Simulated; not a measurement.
The stack of 2H-VTe2 under 1T-HfS2, upper layer turned by 180° between two gates. The cell holds 6 atoms: 2 Te, 1 V, 2 S and 1 Hf. Its edges and angles: a = 3.511 Å, b = 3.511 Å, c = 49.396 Å, α = 90.0°, β = 90.0°, γ = 120.0°. Regions: layer 1: 2H-VTe2, 3 atoms (2 Te and 1 V); layer 2: 1T-HfS2, 3 atoms (2 S and 1 Hf). Vacuum lies along c. The calculation used plane-wave DFT, PBEsol-D3(BJ), built-in PAW (and 2 further levels or steps), with cutoff 420 eV, 36×36×1 k-mesh, Fermi-Dirac occupations, smearing width 0.05 eV, collinear spin, 2 layers, stack of 2H-VTe2 under 1T-HfS2, upper layer turned by 180°, gates two, alike, added electrons 0, PAW set soft 2, distance from the layer to a gate 5 Å, starting moments -0.04 0.81 -0.03 0 0 0 μB in one of its runs. The gap with uncharged gates is none. The gate voltage at 6×10¹³ holes per cm² is -2.16 V, the gate voltage at 6×10¹³ electrons per cm² is +2.12 V and the total capacitance near 4×10¹³ holes per cm² are 4.44 µF/cm². It took 10 runs, 84 min in all on 4 threads of Arm Neoverse V1, shared host (the runs of this entry). Putting 6×10¹³ holes per cm² on the layer takes -2.16 V on the gates; how far the Fermi level moves against the bands is taken for single layers without spin and with an even electron count alone. Plates 5 Å apart on both sides would give 3.54 µF/cm² in vacuum; the computed total runs from 4.4 to 4.55 µF/cm². A value over that of the plates means that the screening charge has its centre outside the outer atoms; a low density of states works the other way. The run is spin-polarised, with a total moment of 0.92 μB a cell (absolute 1.15). The program's warnings: xc potential rough in thin density. Spin-orbit coupling is left out, which matters for the bands of elements this heavy.

[Hosts, paths, dates, database ids (printed as entryN), source tags and the programs' standing remarks are cut or masked in the printed files.]

[Maps of the electrostatic potential energy from the program leave out the sawtooth potential of an applied field or a dipole correction, so their vacuum need not be flat; planar profiles and work functions include it.]
